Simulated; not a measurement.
# Calculated records

```json
{"subject": "Slab bands of 3 layers of Au on Ag(111)", "lattice_ang": [[2.8921, 0.0, 0.0], [1.446, 2.5046, 0.0], [0.0, 0.0, 41.6136]], "atoms": [["Ag", 0.6667, 0.6667, 0.2137], ["Ag", 1.0, 0.0, 0.2718], ["Ag", 0.3333, 0.3333, 0.3298], ["Ag", 0.6667, 0.6667, 0.3865], ["Ag", 0.0, 0.0, 0.4433], ["Ag", 0.3333, 0.3333, 0.5], ["Ag", 0.6667, 0.6667, 0.5583], ["Ag", 0.0, 1.0, 0.6161], ["Au", 0.3333, 0.3333, 0.6744], ["Au", 0.6667, 0.6667, 0.7337], ["Au", 0.0, 1.0, 0.7939]], "method": "plane-wave DFT, PBE, built-in PAW (and 2 further levels or steps)", "program": "unnamed code", "settings_of_one_run": "cutoff 420 eV, 18×18×1 k-mesh, Fermi-Dirac occupations, smearing width 0.05 eV, surface 3 layers of Au on Ag(111)", "cost": "5 runs, 37 min in all on 8 threads of Arm Neoverse N1, shared host (the runs of this entry)", "notes": "The program’s warnings: xc potential rough in thin density. The in-plane lattice is held at a typed value, so part of the relaxation answers the strain against the functional’s own lattice constant. Image-potential states are missing at this level, since the potential falls off too fast in the vacuum.", "results": {"work_function_upper_face": "5.28 eV", "work_function_lower_face": "4.49 eV", "largest_split_over_2k_that_stays_linear_in_k": "0.662 eV Å", "level_with_weight_on_the_outer_layers_nearest_the_fermi_level_at_the_zone_centre": "-0.0975 eV", "level_with_weight_on_the_outer_layers_nearest_the_fermi_level_at_k": "-2.13 eV", "level_with_weight_on_the_outer_layers_nearest_the_fermi_level_at_m": "-0.226 eV"}}
```

[Logs are printed without paths, hosts, clocks, repeated set-up lines and the standing remarks that a program may print on its own settings, such as how far it seeks lower states.]

[Hosts, paths, dates, database ids (printed as entryN), source tags and the programs' standing remarks are cut or masked in the printed files.]

[Maps of the electrostatic potential energy from the program leave out the sawtooth potential of an applied field or a dipole correction, so their vacuum need not be flat; planar profiles and work functions include it.]
